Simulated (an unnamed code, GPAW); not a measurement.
# 1T-HfS2 under 1T-MnSeTe, AA in an electric field, part 2 of 3

Aim: the dipole that a field along the normal induces in 1T-HfS2 under 1T-MnSeTe, AA.

GPAW 26.7.0 and the unnamed code; unnamed-code plane waves; layer without images along its normal, relaxation of atoms and in-plane cell, with D3(BJ) dispersion (the session's first sound run).

So far. Step 2 (Relaxation): The relaxation lowered the energy of the cell by 0.451 eV.

**3. Plane waves, PBE**

With the geometry fixed, the planar mean of the potential gives the vacuum level on each side.

This step: GPAW, PAW setups; slab in vacuum (GPAW 26.7.0).

The cell differs from the one that the last finished run ended in (c 42.365 → 27.054 Å).

Input file run.py:

```python
import json
import numpy as np
from ase import Atoms
from gpaw import GPAW, PW

slab = Atoms(
    ['S', 'Hf', 'S', 'Te', 'Mn', 'Se'],
    positions=[
        [1.81128, 1.04574, 9.00000],
        [0.00000, -0.00000, 10.44889],
        [0.00000, 2.09149, 11.91372],
        [1.81128, 1.04574, 14.98475],
        [-0.00000, 0.00000, 16.70256],
        [0.00000, 2.09149, 18.05418]],
    cell=[[3.62256, 0.0, -0.0], [-1.81128, 3.13723, 0.0], [-0.0, 0.0, 27.0542]],
    pbc=[True, True, False],
    magmoms=[0.0, 0.0, 0.0, 0.0, 4.0, 0.0])

slab.calc = GPAW(mode=PW(400), xc='PBE', kpts={'size': (9, 9, 1), 'gamma': True},
                 occupations={'name': 'fermi-dirac', 'width': 0.05}, nbands='140%',
                 convergence={'density': 1e-05}, maxiter=200,
                 poissonsolver={'dipolelayer': 'xy'},
                 symmetry={'tolerance': 1e-3}, txt='slab.txt')
result = {}
energy = slab.get_potential_energy()
fermi = slab.calc.get_fermi_level()
v = slab.calc.get_electrostatic_potential().mean((0, 1)) - fermi
n = slab.calc.get_pseudo_density().mean((0, 1))
L = slab.cell[2, 2]
z = np.arange(len(v)) * L / len(v)
low, high = slab.positions[:, 2].min(), slab.positions[:, 2].max()
below, above = np.interp([low - 6.8, high + 6.8], z, v)
slopes = [np.interp(x, z, np.gradient(v, z)) for x in (low - 6.8, high + 6.8)]
eps = np.array([[slab.calc.get_eigenvalues(k, s) for k in range(len(slab.calc.get_ibz_k_points()))]
                for s in range(slab.calc.get_number_of_spins())]) - fermi
top, bottom = eps[eps < 0].max(), eps[eps > 0].min()
dipole = slab.get_dipole_moment()[2]
print(f'energy {energy:.4f} eV, Fermi level {fermi:.4f} eV, dipole {dipole:.5f} e A')
print(f'potential 6.8 A off the faces, from the Fermi level: lower {below:.4f} eV, upper {above:.4f} eV')
print(f'slope of the potential there: lower {slopes[0]:.5f}, upper {slopes[1]:.5f} eV/A')
print(f'nearest levels on the mesh: {top:.4f} and {bottom:.4f} eV')
print('magnetic moment', round(slab.get_magnetic_moment(), 3))
result.update(energy=energy, fermi=fermi, dipole=dipole, below=below, above=above, slopes=slopes, edges=[top, bottom],
              z=z.tolist(), v=v.tolist(), n=n.tolist(), positions=slab.positions.tolist(),
              forces=slab.get_forces(apply_constraint=False).tolist(), moments=slab.get_magnetic_moments().tolist())
json.dump(result, open('result.json', 'w'))
```

Launch:

```bash
$ OMP_NUM_THREADS=1 OPENBLAS_NUM_THREADS=1 python run.py
```

The program printed:

```text
energy -37.7235 eV, Fermi level 0.0176 eV, dipole 0.00447 e A
potential 6.8 A off the faces, from the Fermi level: lower 5.1903 eV, upper 5.1131 eV
slope of the potential there: lower 0.00004, upper -0.00005 eV/A
nearest levels on the mesh: -0.0018 and 0.0327 eV
magnetic moment 2.905
```

This step gave:

| Item | Value |
| --- | --- |
| dipole along the normal | 0.004474 e·Å |
| levels nearest the Fermi level on the mesh | -0.001798, 0.03267 eV from the Fermi level |
| upper work function | 5.113 eV |
| lower work function | 5.190 eV |
| site moments | -2.96e-4, 0.001854, -0.001608, -0.09352, 2.958, -0.04708 μB |
| sum of the site moments | 2.818 μB |

The electrostatic potential energy of an electron (without an applied field's), less the Fermi level, planar mean oscillates, so the rows of the table below give means over windows of 1 Å about each position, cut where the curve ends. Its maxima inside the range that stand out by 2 % of the span (Å: eV): 9.6: -6.93, 11.3: -6.83, 13.3: 3.74, 15.9: -3.56, 17.3: -5.60. Its minima: 9.0: -14.4, 10.5: -18.1, 11.9: -14.6, 15.0: -19.7, 16.7: -9.61, 18.1: -16.6.

Table of electrostatic potential energy of an electron (without an applied field's), less the Fermi level, planar mean by z; means over each step:

z (Å), electrostatic potential energy of an electron (without an applied field's), less the Fermi level, planar mean (eV) and a bar from the least value:
```
        0        5.2 ##############################
        1        5.2 ##############################
        2        5.2 ##############################
        3        5.2 ##############################
        4        5.2 ##############################
        5        5.2 ##############################
        6        5.2 ##############################
        7        5.1 ##############################
        8        2.7 ##########################
        9      -10.2 ########
       10      -12.0 #####
       11      -11.0 #######
       12       -9.7 ########
       13        2.6 ##########################
       14       -0.6 ######################
       15      -15.6 
       16       -5.5 ###############
       17       -7.7 ###########
       18      -12.1 #####
       19        1.4 ########################
       20        4.9 ##############################
       21        5.1 ##############################
       22        5.1 ##############################
       23        5.1 ##############################
       24        5.1 ##############################
       25        5.1 ##############################
       26        5.1 ##############################
```

Table of pseudo valence density, planar mean by z:

z (Å), pseudo valence density, planar mean (e/Å³) and a bar:
```
      5.5       0.00 
      6.0       0.00 
      6.5       0.00 
      7.0       0.00 
      7.5       0.02 
      8.0       0.09 ##
      8.5       0.28 #######
      9.0       0.34 ########
      9.5       0.42 ##########
     10.0       0.57 ##############
     10.5       0.89 #####################
     11.0       0.49 ############
     11.5       0.41 ##########
     12.0       0.33 ########
     12.5       0.25 ######
     13.0       0.08 ##
     13.5       0.06 #
     14.0       0.15 ####
     14.5       0.28 #######
     15.0       0.12 ###
     15.5       0.32 ########
     16.0       0.34 ########
     16.5       1.25 ##############################
     17.0       1.06 #########################
     17.5       0.43 ##########
     18.0       0.22 #####
     18.5       0.31 #######
     19.0       0.13 ###
     19.5       0.03 #
     20.0       0.01 
     20.5       0.00 
     21.0       0.00 
     21.5       0.00
```

Site moment by atom:

```csv
atom,site moment (μB)
S1,0.00
Hf2,0.00
S3,0.00
Te4,-0.09
Mn5,2.96
Se6,-0.05
```

Force by atom:

| atom | x (eV/Å) | y (eV/Å) | z (eV/Å) | size |
| --- | --- | --- | --- | --- |
| S1 | 0.000 | 0.000 | -0.116 | 0.116 |
| Hf2 | 0.000 | 0.000 | -0.077 | 0.077 |
| S3 | 0.000 | 0.000 | 0.007 | 0.007 |
| Te4 | 0.000 | 0.000 | 0.578 | 0.578 |
| Mn5 | 0.000 | 0.000 | -0.197 | 0.197 |
| Se6 | 0.000 | 0.000 | -0.195 | 0.195 |

The potential is flat to 4.9e-5 eV/Å where it is read, so the vacuum is wide enough. The geometry is the other program's minimum (found with a dispersion term); here the largest force on a free atom is 0.58 eV/Å.

**4. Field on**

A uniform field along the normal polarises the slab; the atoms stay fixed, so this is the electronic response alone.

run.py: that of step 3 with these lines changed.

```diff
@@ -4,2 +4,3 @@
 from gpaw import GPAW, PW
+from gpaw.external import ConstantElectricField
 
@@ -22,2 +23,3 @@
                  poissonsolver={'dipolelayer': 'xy'},
+                 external=ConstantElectricField(-0.2, [0, 0, 1]),
                  symmetry={'tolerance': 1e-3}, txt='slab.txt')
```

The program printed:

```text
energy -37.7361 eV, Fermi level -0.0014 eV, dipole -0.13382 e A
potential 6.8 A off the faces, from the Fermi level: lower 4.1161 eV, upper 6.2469 eV
slope of the potential there: lower 0.00004, upper -0.00005 eV/A
nearest levels on the mesh: -0.0070 and 0.0505 eV
magnetic moment 2.908
```

Numbers from this step:

```
dipole along the normal                                         : -0.1338 e·Å
levels nearest the Fermi level on the mesh                      : -0.007003, 0.05054 eV from the Fermi level
site moments                                                    : -3.41e-4, 0.001436, -0.001628, -0.09417, 2.960, -0.04583 μB
sum of the site moments                                         : 2.819 μB
potential below the slab, the applied field's own ramp left out : 4.116 eV from the Fermi level
potential above the slab, the applied field's own ramp left out : 6.247 eV from the Fermi level
```

The electrostatic potential energy of an electron (without an applied field's), less the Fermi level, planar mean oscillates, so the rows of the table below give means over windows of 1 Å about each position, cut where the curve ends. Its maxima inside the range that stand out by 2 % of the span (Å: eV): 9.6: -7.69, 11.3: -7.28, 13.3: 3.70, 16.0: -3.07, 17.3: -4.85, 23.5: 6.25. Its minima: 9.0: -15.3, 10.5: -18.7, 11.9: -14.9, 14.9: -19.4, 16.7: -8.99, 18.1: -15.7.

Table of electrostatic potential energy of an electron (without an applied field's), less the Fermi level, planar mean by z; means over each step:

z (Å), electrostatic potential energy of an electron (without an applied field's), less the Fermi level, planar mean (eV) and a bar from the least value:
```
        0        4.5 ############################
        1        4.1 ###########################
        2        4.1 ###########################
        3        4.1 ###########################
        4        4.1 ###########################
        5        4.1 ###########################
        6        4.1 ###########################
        7        4.0 ###########################
        8        1.7 ########################
        9      -11.1 ######
       10      -12.7 ####
       11      -11.5 #####
       12      -10.0 #######
       13        2.5 #########################
       14       -0.5 #####################
       15      -15.3 
       16       -5.0 ##############
       17       -7.0 ############
       18      -11.2 ######
       19        2.4 #########################
       20        6.0 ##############################
       21        6.2 ##############################
       22        6.2 ##############################
       23        6.2 ##############################
       24        6.2 ##############################
       25        6.2 ##############################
       26        6.2 ##############################
```

Force by atom:

```
atom  x (eV/Å)  y (eV/Å)  z (eV/Å)   size
  S1     0.000     0.000    -0.082  0.082
 Hf2     0.000     0.000    -0.122  0.122
  S3     0.000     0.000     0.016  0.016
 Te4     0.000    -0.001     0.577  0.577
 Mn5     0.000     0.001    -0.205  0.205
 Se6     0.000     0.000    -0.184  0.184
```

The dipole is now -0.134 e Å, against 0.0045 in the run without a field.

**5. Field on**

run.py: that of step 4 with these lines changed.

```diff
@@ -23,3 +23,3 @@
                  poissonsolver={'dipolelayer': 'xy'},
-                 external=ConstantElectricField(-0.2, [0, 0, 1]),
+                 external=ConstantElectricField(-0.1, [0, 0, 1]),
                  symmetry={'tolerance': 1e-3}, txt='slab.txt')
```

The program printed:

```text
energy -37.7261 eV, Fermi level 0.0087 eV, dipole -0.06449 e A
potential 6.8 A off the faces, from the Fermi level: lower 4.6524 eV, upper 5.6791 eV
slope of the potential there: lower 0.00004, upper -0.00005 eV/A
nearest levels on the mesh: -0.0042 and 0.0413 eV
magnetic moment 2.907
```

Numbers from this step:

```yaml
dipole_along_the_normal: -0.06449 e·Å
levels_nearest_the_fermi_level_on_the_mesh: -0.004224, 0.04125 eV from the Fermi level
site_moments: -3.18e-4, 0.001651, -0.001619, -0.09385, 2.959, -0.04646 μB
sum_of_the_site_moments: 2.818 μB
potential_below_the_slab_the_applied_field_s_own_ramp_left_out: 4.652 eV from the Fermi level
potential_above_the_slab_the_applied_field_s_own_ramp_left_out: 5.679 eV from the Fermi level
```

The electrostatic potential energy of an electron (without an applied field's), less the Fermi level, planar mean oscillates, so the rows of the table below give means over windows of 1 Å about each position, cut where the curve ends. Its maxima inside the range that stand out by 2 % of the span (Å: eV): 9.6: -7.31, 11.3: -7.05, 13.3: 3.72, 16.0: -3.32, 17.3: -5.23. Its minima: 9.0: -14.8, 10.5: -18.4, 11.9: -14.7, 14.9: -19.5, 16.7: -9.30, 18.1: -16.2.

Table of electrostatic potential energy of an electron (without an applied field's), less the Fermi level, planar mean by z; means over each step:

| z (Å) | electrostatic potential energy of an electron (without an applied field's), less the Fermi level, planar mean (eV) |
| --- | --- |
| 0 | 4.85 |
| 1 | 4.65 |
| 2 | 4.65 |
| 3 | 4.65 |
| 4 | 4.65 |
| 5 | 4.65 |
| 6 | 4.65 |
| 7 | 4.55 |
| 8 | 2.17 |
| 9 | -10.6 |
| 10 | -12.4 |
| 11 | -11.2 |
| 12 | -9.88 |
| 13 | 2.58 |
| 14 | -0.559 |
| 15 | -15.4 |
| 16 | -5.24 |
| 17 | -7.33 |
| 18 | -11.7 |
| 19 | 1.88 |
| 20 | 5.47 |
| 21 | 5.67 |
| 22 | 5.68 |
| 23 | 5.68 |
| 24 | 5.68 |
| 25 | 5.68 |
| 26 | 5.68 |

Force by atom:

```
atom  x (eV/Å)  y (eV/Å)  z (eV/Å)   size
  S1     0.000     0.000    -0.099  0.099
 Hf2     0.000     0.000    -0.099  0.099
  S3     0.000     0.000     0.012  0.012
 Te4     0.000    -0.001     0.578  0.578
 Mn5     0.000     0.001    -0.201  0.201
 Se6     0.000     0.000    -0.190  0.190
```

The dipole is now -0.0645 e Å, against 0.0045 in the run without a field.

**6. In a field**

run.py: that of step 5 with these lines changed.

```diff
@@ -23,3 +23,3 @@
                  poissonsolver={'dipolelayer': 'xy'},
-                 external=ConstantElectricField(-0.1, [0, 0, 1]),
+                 external=ConstantElectricField(-0.05, [0, 0, 1]),
                  symmetry={'tolerance': 1e-3}, txt='slab.txt')
```

The program printed:

```text
energy -37.7237 eV, Fermi level 0.0133 eV, dipole -0.02982 e A
potential 6.8 A off the faces, from the Fermi level: lower 4.9212 eV, upper 5.3959 eV
slope of the potential there: lower 0.00004, upper -0.00004 eV/A
nearest levels on the mesh: -0.0029 and 0.0369 eV
magnetic moment 2.906
```

**7. Field on**

run.py: that of step 6 with these lines changed.

```diff
@@ -23,3 +23,3 @@
                  poissonsolver={'dipolelayer': 'xy'},
-                 external=ConstantElectricField(-0.05, [0, 0, 1]),
+                 external=ConstantElectricField(0.05, [0, 0, 1]),
                  symmetry={'tolerance': 1e-3}, txt='slab.txt')
```

The program printed:

```text
energy -37.7242 eV, Fermi level 0.0218 eV, dipole 0.03952 e A
potential 6.8 A off the faces, from the Fermi level: lower 5.4598 eV, upper 4.8306 eV
slope of the potential there: lower 0.00004, upper -0.00005 eV/A
nearest levels on the mesh: -0.0002 and 0.0286 eV
magnetic moment 2.905
```

The electrostatic potential energy of an electron (without an applied field's), less the Fermi level, planar mean oscillates, so the rows of the table below give means over windows of 1 Å about each position, cut where the curve ends. Its maxima inside the range that stand out by 2 % of the span (Å: eV): 9.6: -6.74, 11.3: -6.71, 13.2: 3.75, 15.9: -3.68, 17.3: -5.79. Its minima: 9.0: -14.2, 10.5: -18.0, 11.9: -14.5, 15.0: -19.7, 16.7: -9.77, 18.1: -16.9.

Table of electrostatic potential energy of an electron (without an applied field's), less the Fermi level, planar mean by z; means over each step:

z (Å), electrostatic potential energy of an electron (without an applied field's), less the Fermi level, planar mean (eV) and a bar from the least value:
```
        0        5.3 ##############################
        1        5.5 ##############################
        2        5.5 ##############################
        3        5.5 ##############################
        4        5.5 ##############################
        5        5.5 ##############################
        6        5.5 ##############################
        7        5.4 ##############################
        8        2.9 ##########################
        9      -10.0 ########
       10      -11.9 #####
       11      -10.8 #######
       12       -9.7 #########
       13        2.7 ##########################
       14       -0.6 #####################
       15      -15.6 
       16       -5.6 ##############
       17       -7.8 ###########
       18      -12.3 #####
       19        1.1 ########################
       20        4.6 #############################
       21        4.8 #############################
       22        4.8 #############################
       23        4.8 #############################
       24        4.8 #############################
       25        4.8 #############################
       26        4.8 #############################
```

**8. Field on**

run.py: that of step 7 with these lines changed.

```diff
@@ -23,3 +23,3 @@
                  poissonsolver={'dipolelayer': 'xy'},
-                 external=ConstantElectricField(0.05, [0, 0, 1]),
+                 external=ConstantElectricField(0.1, [0, 0, 1]),
                  symmetry={'tolerance': 1e-3}, txt='slab.txt')
```

The program printed:

```text
energy -37.7270 eV, Fermi level 0.0256 eV, dipole 0.07418 e A
potential 6.8 A off the faces, from the Fermi level: lower 5.7297 eV, upper 4.5486 eV
slope of the potential there: lower 0.00004, upper -0.00005 eV/A
nearest levels on the mesh: -0.1134 and 0.0007 eV
magnetic moment 2.904
```

[end of part 2 of 3]

[Logs are printed without paths, hosts, clocks, repeated set-up lines and the standing remarks that a program may print on its own settings, such as how far it seeks lower states.]

[Hosts, paths, dates, database ids (printed as entryN), source tags and the programs' standing remarks are cut or masked in the printed files.]
